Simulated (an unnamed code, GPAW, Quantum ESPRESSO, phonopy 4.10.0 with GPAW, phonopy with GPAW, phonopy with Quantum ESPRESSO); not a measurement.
# HfO2 (P-6m2): what a setting does to phonons from forces, part 2 of 3

Which setting is enough for the force constants of HfO2 (P-6m2)?

Quantum ESPRESSO 7.5; DFT LDA, plane waves, GBRV ultrasoft pseudopotentials (first level; the others are named where they enter).

So far, highest optical zone-centre mode (no LO-TO term) (cm⁻¹): step 5 (from forces to phonons, Quantum ESPRESSO LDA (own cell)) 716; step 7 (from forces to phonons, shift 0.02 Å, LDA, phonopy 4.10.0 with GPAW) 727.

### Step 10. From forces to phonons, shift 0.001 Å

Level of this step: DFT LDA, scalar-relativistic, numerical atomic orbitals (dzp), GPAW PAW setups (phonopy 4.10.0 with GPAW).

phonons.py reads:

```python
import numpy as np
import phonopy

ph = phonopy.load('phonopy_disp.yaml', produce_fc=False, is_nac=False)
f = np.load('forces.npy')
ph.forces = f - f.mean(axis=1, keepdims=True)
ph.produce_force_constants()
ph.symmetrize_force_constants()
ph.run_qpoints([[0, 0, 0]])
print('THz', np.round(ph.qpoints.frequencies[0], 3))
ph.set_irreps([0, 0, 0], degeneracy_tolerance=0.05)
ph.show_irreps()
```

Launch:

```
python phonons.py
```

What it wrote:

```text
THz [-0.     0.     0.     1.806  1.806 12.61  12.61  17.237 22.059]

-------------------------------
  Irreducible representations
-------------------------------
q-point: [0. 0. 0.]
Point group: -6m2
Point group at q-point: -6m2

Original rotation matrices:

     1         2         3         4         5         6
 --------  --------  --------  --------  --------  --------
  1  0  0  -1  1  0   0 -1  0   1  0  0  -1  1  0   0 -1  0
  0  1  0  -1  0  0   1 -1  0   0  1  0  -1  0  0   1 -1  0
  0  0  1   0  0 -1   0  0  1   0  0 -1   0  0  1   0  0 -1

     7         8         9        10        11        12
 --------  --------  --------  --------  --------  --------
[...]
Transformation matrix:

 1.000  0.000  0.000
 0.000  1.000  0.000
 0.000  0.000  1.000

Rotation matrices after transformation matrix:

     E        S3        C3        sgh       C3        S3
 --------  --------  --------  --------  --------  --------
[...]
C'2       sgv       C'2       sgv       C'2       sgv
 --------  --------  --------  --------  --------  --------
[...]
-1  0  0   1 -1  0   0  1  0  -1  0  0   1 -1  0   0  1  0
  0  0 -1   0  0  1   0  0 -1   0  0  1   0  0 -1   0  0  1

Character table:

  1 (  -0.000): Not found. Try adjusting tolerance value in IRREPS.
    ( 3,   0.0) ( 2, 180.0) ( 0,   0.0) ( 1,   0.0) ( 0,   0.0) ( 2, 180.0)
    ( 1, 180.0) ( 1,   0.0) ( 1, 180.0) ( 1,   0.0) ( 1, 180.0) ( 1,   0.0)

  4 (   1.806): E''
    ( 2,   0.0) ( 1,   0.0) ( 1, 180.0) ( 2, 180.0) ( 1, 180.0) ( 1,   0.0)
[...]
6 (  12.610): E'
[...]
8 (  17.237): A2''
[...]
9 (  22.059): A1'
    ( 1,   0.0) ( 1,   0.0) ( 1,   0.0) ( 1,   0.0) ( 1,   0.0) ( 1,   0.0)
    ( 1,   0.0) ( 1,   0.0) ( 1,   0.0) ( 1,   0.0) ( 1,   0.0) ( 1,   0.0)
```

The highest optical mode goes from 716 cm⁻¹ in the first run to 736 cm⁻¹ in the same cell. The imaginary modes of the first level are gone.

### Step 11. The two compared: Quantum ESPRESSO LDA GBRV ultrasoft 45 (own cell) and GPAW LDA dzp, shift 0.001 A

Modes are paired by rank here, not by symmetry.

Worked out from the results:

- root-mean-square difference: 128.7 cm⁻¹
- largest difference: 221 cm⁻¹

Mode numbers are those of the first run; the acoustic modes at Γ are left out. Frequencies side by side, by row:

```
q (reciprocal lattice)  mode  Quantum ESPRESSO LDA GBRV ultrasoft 45 (own cell) (cm⁻¹)  GPAW LDA dzp, shift 0.001 A (cm⁻¹)
                 0 0 0     1                                                    -160.8                               60.23
                 0 0 0     2                                                    -160.8                               60.23
                 0 0 0     6                                                     396.7                               420.6
                 0 0 0     7                                                     396.7                               420.6
                 0 0 0     8                                                     562.2                                 575
                 0 0 0     9                                                     715.9                               735.8
```

The largest difference on the solved modes is 221.0 cm⁻¹, 31 % of the first level's highest frequency, between 161i and 60 cm⁻¹ as paired by rank.

### Step 12. Forces on displaced atoms, shift 0.005 Å

forces.py reads:

```python
import os
import numpy as np
from ase.io import read, write
from gpaw import GPAW, FermiDirac
from glob import glob
from ase.parallel import parprint, world

def calculator(label):
    return GPAW(mode='lcao', basis='dzp', h=0.14, xc='LDA', kpts={'size': (9, 9, 1), 'gamma': True},
                occupations=FermiDirac(0.01), convergence={'density': 1e-7}, maxiter=200, txt=label + '.txt')

forces = []
for name in sorted(glob('POSCAR-*')):
    atoms = read(name, format='vasp')
    atoms.calc = calculator(name.replace('POSCAR', 'disp'))
    forces.append(atoms.get_forces())
    parprint(name, 'energy', round(atoms.get_potential_energy(), 6), 'eV  largest force', round(float(abs(forces[-1]).max()), 5), 'eV/A', flush=True)
if world.rank == 0:
    np.save('forces.npy', np.array(forces))
```

POSCAR reads:

```
Hf O 
 1.0000000000000000
     3.0559931740235688    0.0000000000000000    0.0000000000000000
    -1.5279965870117844    2.6465677224962496    0.0000000000000000
     0.0000000000000000    0.0000000000000000   20.0000000000000000
 Hf  O  
   1   2
Direct
  0.3333333333333334  0.6666666666666666  0.5000000000000000
  0.6666666666666666  0.3333333333333334  0.5573289000000000
  0.6666666666666666  0.3333333333333334  0.4426711000000000
```

displace.py reads:

```python
import phonopy
from phonopy.interface.calculator import read_crystal_structure, write_supercells_with_displacements

cell, info = read_crystal_structure('POSCAR', interface_mode='vasp')
ph = phonopy.Phonopy(cell, supercell_matrix=[1, 1, 1], primitive_matrix='P')
ph.generate_displacements(distance=0.005, is_diagonal=False)
write_supercells_with_displacements('vasp', ph.supercell, ph.supercells_with_displacements)
ph.save('phonopy_disp.yaml')
print(len(ph.supercells_with_displacements), 'displaced supercells of', len(ph.supercell), 'atoms')
```

Launch:

```
python displace.py
mpirun -n 4 gpaw python forces.py
```

What it wrote:

```text
POSCAR-001 energy -26.930807 eV  largest force 0.45013 eV/A
POSCAR-002 energy -26.930797 eV  largest force 0.53185 eV/A
POSCAR-003 energy -26.930956 eV  largest force 0.45044 eV/A
POSCAR-004 energy -26.933165 eV  largest force 0.41262 eV/A
POSCAR-005 energy -26.928659 eV  largest force 0.56925 eV/A
```

The largest force components lie between 0.41 and 0.57 eV/Å.

### Step 13. Force constants by phonopy, shift 0.005 Å

phonons.py is that of step 10.

Launch:

```
python phonons.py
```

What it wrote:

```text
THz [-0.    -0.     0.     2.069  2.069 12.618 12.618 17.186 21.749]

-------------------------------
  Irreducible representations
-------------------------------
q-point: [0. 0. 0.]
Point group: -6m2
Point group at q-point: -6m2

Original rotation matrices:

     1         2         3         4         5         6
 --------  --------  --------  --------  --------  --------
  1  0  0  -1  1  0   0 -1  0   1  0  0  -1  1  0   0 -1  0
  0  1  0  -1  0  0   1 -1  0   0  1  0  -1  0  0   1 -1  0
  0  0  1   0  0 -1   0  0  1   0  0 -1   0  0  1   0  0 -1

     7         8         9        10        11        12
 --------  --------  --------  --------  --------  --------
[...]
Transformation matrix:

 1.000  0.000  0.000
 0.000  1.000  0.000
 0.000  0.000  1.000

Rotation matrices after transformation matrix:

     E        S3        C3        sgh       C3        S3
 --------  --------  --------  --------  --------  --------
[...]
C'2       sgv       C'2       sgv       C'2       sgv
 --------  --------  --------  --------  --------  --------
[...]
-1  0  0   1 -1  0   0  1  0  -1  0  0   1 -1  0   0  1  0
  0  0 -1   0  0  1   0  0 -1   0  0  1   0  0 -1   0  0  1

Character table:

  1 (  -0.000): Not found. Try adjusting tolerance value in IRREPS.
    ( 3,   0.0) ( 2, 180.0) ( 0,   0.0) ( 1,   0.0) ( 0,   0.0) ( 2, 180.0)
    ( 1, 180.0) ( 1,   0.0) ( 1, 180.0) ( 1,   0.0) ( 1, 180.0) ( 1,   0.0)

  4 (   2.069): E''
    ( 2,   0.0) ( 1,   0.0) ( 1, 180.0) ( 2, 180.0) ( 1, 180.0) ( 1,   0.0)
[...]
6 (  12.618): E'
[...]
8 (  17.186): A2''
[...]
9 (  21.749): A1'
    ( 1,   0.0) ( 1,   0.0) ( 1,   0.0) ( 1,   0.0) ( 1,   0.0) ( 1,   0.0)
    ( 1,   0.0) ( 1,   0.0) ( 1,   0.0) ( 1,   0.0) ( 1,   0.0) ( 1,   0.0)
```

The highest optical mode goes from 716 cm⁻¹ in the first run to 725 cm⁻¹ in the same cell. The imaginary modes of the first level are gone.

### Step 14. The two compared: Quantum ESPRESSO LDA GBRV ultrasoft 45 (own cell) and GPAW LDA dzp, shift 0.005 A

Modes are paired by rank here, not by symmetry.

Worked out from the results:

* root-mean-square difference: 133.5 cm⁻¹
* largest difference: 229.8 cm⁻¹

Mode numbers are those of the first run; the acoustic modes at Γ are left out. Frequencies side by side, by row:

```
q (reciprocal lattice)  mode  Quantum ESPRESSO LDA GBRV ultrasoft 45 (own cell) (cm⁻¹)  GPAW LDA dzp, shift 0.005 A (cm⁻¹)
                 0 0 0     1                                                    -160.8                                  69
                 0 0 0     2                                                    -160.8                                  69
                 0 0 0     6                                                     396.7                               420.9
                 0 0 0     7                                                     396.7                               420.9
                 0 0 0     8                                                     562.2                               573.3
                 0 0 0     9                                                     715.9                               725.5
```

The largest difference on the solved modes is 229.8 cm⁻¹, 32 % of the first level's highest frequency, between 161i and 69 cm⁻¹ as paired by rank.

### Step 15. Forces on displaced atoms, shift 0.05 Å

forces.py is that of step 12.

POSCAR is that of step 12.

displace.py, as its differences from that of step 12:

```diff
@@ -5,3 +5,3 @@
 ph = phonopy.Phonopy(cell, supercell_matrix=[1, 1, 1], primitive_matrix='P')
-ph.generate_displacements(distance=0.005, is_diagonal=False)
+ph.generate_displacements(distance=0.05, is_diagonal=False)
 write_supercells_with_displacements('vasp', ph.supercell, ph.supercells_with_displacements)
```

Launch:

```
python displace.py
mpirun -n 4 gpaw python forces.py
```

What it wrote:

```text
POSCAR-001 energy -26.909463 eV  largest force 0.85998 eV/A
POSCAR-002 energy -26.890145 eV  largest force 1.63536 eV/A
POSCAR-003 energy -26.926302 eV  largest force 0.47438 eV/A
POSCAR-004 energy -26.924886 eV  largest force 0.79374 eV/A
POSCAR-005 energy -26.877978 eV  largest force 1.70219 eV/A
```

The largest force components lie between 0.47 and 1.7 eV/Å.

### Step 16. Force constants by phonopy, shift 0.05 Å

phonons.py is that of step 13.

Launch:

```
python phonons.py
```

What it wrote:

```text
THz [-5.089 -5.089  0.     0.     0.    12.458 12.458 17.166 21.941]

-------------------------------
  Irreducible representations
-------------------------------
q-point: [0. 0. 0.]
Point group: -6m2
Point group at q-point: -6m2

Original rotation matrices:

     1         2         3         4         5         6
 --------  --------  --------  --------  --------  --------
  1  0  0  -1  1  0   0 -1  0   1  0  0  -1  1  0   0 -1  0
  0  1  0  -1  0  0   1 -1  0   0  1  0  -1  0  0   1 -1  0
  0  0  1   0  0 -1   0  0  1   0  0 -1   0  0  1   0  0 -1

     7         8         9        10        11        12
 --------  --------  --------  --------  --------  --------
[...]
Transformation matrix:

 1.000  0.000  0.000
 0.000  1.000  0.000
 0.000  0.000  1.000

Rotation matrices after transformation matrix:

     E        S3        C3        sgh       C3        S3
 --------  --------  --------  --------  --------  --------
[...]
C'2       sgv       C'2       sgv       C'2       sgv
 --------  --------  --------  --------  --------  --------
[...]
-1  0  0   1 -1  0   0  1  0  -1  0  0   1 -1  0   0  1  0
  0  0 -1   0  0  1   0  0 -1   0  0  1   0  0 -1   0  0  1

Character table:

  1 (  -5.089): E''
    ( 2,   0.0) ( 1,   0.0) ( 1, 180.0) ( 2, 180.0) ( 1, 180.0) ( 1,   0.0)
    ( 0,   0.0) ( 0,   0.0) ( 0,   0.0) ( 0,   0.0) ( 0,   0.0) ( 0,   0.0)

  3 (   0.000): Not found. Try adjusting tolerance value in IRREPS.
    ( 3,   0.0) ( 2, 180.0) ( 0,   0.0) ( 1,   0.0) ( 0,   0.0) ( 2, 180.0)
[...]
6 (  12.458): E'
[...]
8 (  17.166): A2''
[...]
9 (  21.941): A1'
    ( 1,   0.0) ( 1,   0.0) ( 1,   0.0) ( 1,   0.0) ( 1,   0.0) ( 1,   0.0)
    ( 1,   0.0) ( 1,   0.0) ( 1,   0.0) ( 1,   0.0) ( 1,   0.0) ( 1,   0.0)
```

The highest optical mode goes from 716 cm⁻¹ in the first run to 732 cm⁻¹ in the same cell.

### Step 17. The two compared: Quantum ESPRESSO LDA GBRV ultrasoft 45 (own cell) and GPAW LDA dzp, shift 0.05 A

Modes are paired by rank here, not by symmetry.

Worked out from the results:

```yaml
root_mean_square_difference: 14.33 cm⁻¹
largest_difference: 18.83 cm⁻¹
```

Mode numbers are those of the first run; the acoustic modes at Γ are left out. Frequencies side by side, by row:

```
q (reciprocal lattice)  mode  Quantum ESPRESSO LDA GBRV ultrasoft 45 (own cell) (cm⁻¹)  GPAW LDA dzp, shift 0.05 A (cm⁻¹)
                 0 0 0     1                                                    -160.8                             -169.8
                 0 0 0     2                                                    -160.8                             -169.8
                 0 0 0     6                                                     396.7                              415.6
                 0 0 0     7                                                     396.7                              415.6
                 0 0 0     8                                                     562.2                              572.6
                 0 0 0     9                                                     715.9                              731.9
```

The largest difference on the solved modes is 18.8 cm⁻¹, 2.6 % of the first level's highest frequency, between 397 and 416 cm⁻¹ as paired by rank.

### Step 18. Forces on displaced atoms, shift 0.1 Å

forces.py is that of step 15.

POSCAR is that of step 15.

displace.py, as its differences from that of step 15:

```diff
@@ -5,3 +5,3 @@
 ph = phonopy.Phonopy(cell, supercell_matrix=[1, 1, 1], primitive_matrix='P')
-ph.generate_displacements(distance=0.05, is_diagonal=False)
+ph.generate_displacements(distance=0.1, is_diagonal=False)
 write_supercells_with_displacements('vasp', ph.supercell, ph.supercells_with_displacements)
```

Launch:

```
python displace.py
mpirun -n 4 gpaw python forces.py
```

What it wrote:

```text
POSCAR-001 energy -26.845066 eV  largest force 1.71626 eV/A
POSCAR-002 energy -26.768301 eV  largest force 3.22857 eV/A
POSCAR-003 energy -26.913411 eV  largest force 0.86263 eV/A
POSCAR-004 energy -26.864195 eV  largest force 1.72066 eV/A
POSCAR-005 energy -26.759894 eV  largest force 3.03829 eV/A
```

The largest force components lie between 0.86 and 3.2 eV/Å.

### Step 19. From forces to phonons, shift 0.1 Å

phonons.py is that of step 16.

Launch:

```
python phonons.py
```

What it wrote:

```text
THz [-5.127 -5.127  0.     0.     0.    12.435 12.435 17.064 21.908]

-------------------------------
  Irreducible representations
-------------------------------
q-point: [0. 0. 0.]
Point group: -6m2
Point group at q-point: -6m2

Original rotation matrices:

     1         2         3         4         5         6
 --------  --------  --------  --------  --------  --------
  1  0  0  -1  1  0   0 -1  0   1  0  0  -1  1  0   0 -1  0
  0  1  0  -1  0  0   1 -1  0   0  1  0  -1  0  0   1 -1  0
  0  0  1   0  0 -1   0  0  1   0  0 -1   0  0  1   0  0 -1

     7         8         9        10        11        12
 --------  --------  --------  --------  --------  --------
[...]
Transformation matrix:

 1.000  0.000  0.000
 0.000  1.000  0.000
 0.000  0.000  1.000

Rotation matrices after transformation matrix:

     E        S3        C3        sgh       C3        S3
 --------  --------  --------  --------  --------  --------
[...]
C'2       sgv       C'2       sgv       C'2       sgv
 --------  --------  --------  --------  --------  --------
[...]
-1  0  0   1 -1  0   0  1  0  -1  0  0   1 -1  0   0  1  0
  0  0 -1   0  0  1   0  0 -1   0  0  1   0  0 -1   0  0  1

Character table:

  1 (  -5.127): E''
    ( 2,   0.0) ( 1,   0.0) ( 1, 180.0) ( 2, 180.0) ( 1, 180.0) ( 1,   0.0)
    ( 0,   0.0) ( 0,   0.0) ( 0,   0.0) ( 0,   0.0) ( 0,   0.0) ( 0,   0.0)

  3 (  -0.000): Not found. Try adjusting tolerance value in IRREPS.
    ( 3,   0.0) ( 2, 180.0) ( 0,   0.0) ( 1,   0.0) ( 0,   0.0) ( 2, 180.0)
[...]
6 (  12.435): E'
[...]
8 (  17.064): A2''
[...]
9 (  21.908): A1'
    ( 1,   0.0) ( 1,   0.0) ( 1,   0.0) ( 1,   0.0) ( 1,   0.0) ( 1,   0.0)
    ( 1,   0.0) ( 1,   0.0) ( 1,   0.0) ( 1,   0.0) ( 1,   0.0) ( 1,   0.0)
```

The highest optical mode goes from 716 cm⁻¹ in the first run to 731 cm⁻¹ in the same cell.

### Step 20. The two compared: Quantum ESPRESSO LDA GBRV ultrasoft 45 (own cell) and GPAW LDA dzp, shift 0.1 A

Modes are paired by rank here, not by symmetry.

Numbers from this step:

```yaml
root_mean_square_difference: 13.74 cm⁻¹
largest_difference: 18.06 cm⁻¹
```

Mode numbers are those of the first run; the acoustic modes at Γ are left out. Frequencies side by side, by row:

```
q (reciprocal lattice)  mode  Quantum ESPRESSO LDA GBRV ultrasoft 45 (own cell) (cm⁻¹)  GPAW LDA dzp, shift 0.1 A (cm⁻¹)
                 0 0 0     1                                                    -160.8                              -171
                 0 0 0     2                                                    -160.8                              -171
                 0 0 0     6                                                     396.7                             414.8
                 0 0 0     7                                                     396.7                             414.8
                 0 0 0     8                                                     562.2                             569.2
                 0 0 0     9                                                     715.9                             730.8
```

The largest difference on the solved modes is 18.1 cm⁻¹, 2.5 % of the first level's highest frequency, between 397 and 415 cm⁻¹ as paired by rank.

### Step 21. Forces on displaced atoms, shift 0.2 Å

forces.py is that of step 18.

POSCAR is that of step 18.

displace.py, as its differences from that of step 18:

```diff
@@ -5,3 +5,3 @@
 ph = phonopy.Phonopy(cell, supercell_matrix=[1, 1, 1], primitive_matrix='P')
-ph.generate_displacements(distance=0.1, is_diagonal=False)
+ph.generate_displacements(distance=0.2, is_diagonal=False)
 write_supercells_with_displacements('vasp', ph.supercell, ph.supercells_with_displacements)
```

Launch:

```
python displace.py
mpirun -n 4 gpaw python forces.py
```

What it wrote:

```text
POSCAR-001 energy -26.58754 eV  largest force 3.43615 eV/A
POSCAR-002 energy -26.293985 eV  largest force 6.18547 eV/A
POSCAR-003 energy -26.856149 eV  largest force 1.76146 eV/A
POSCAR-004 energy -26.600629 eV  largest force 3.48079 eV/A
POSCAR-005 energy -26.310005 eV  largest force 6.01124 eV/A
```

The largest force components lie between 1.8 and 6.2 eV/Å.

[end of part 2 of 3]

[Host names and launcher messages were left out of these logs when they were recorded.]

[Logs are printed without paths, hosts, clocks, repeated set-up lines and the standing remarks that a program may print on its own settings, such as how far it seeks lower states.]

[Hosts, paths, dates, database ids (printed as entryN), source tags and the programs' standing remarks are cut or masked in the printed files.]
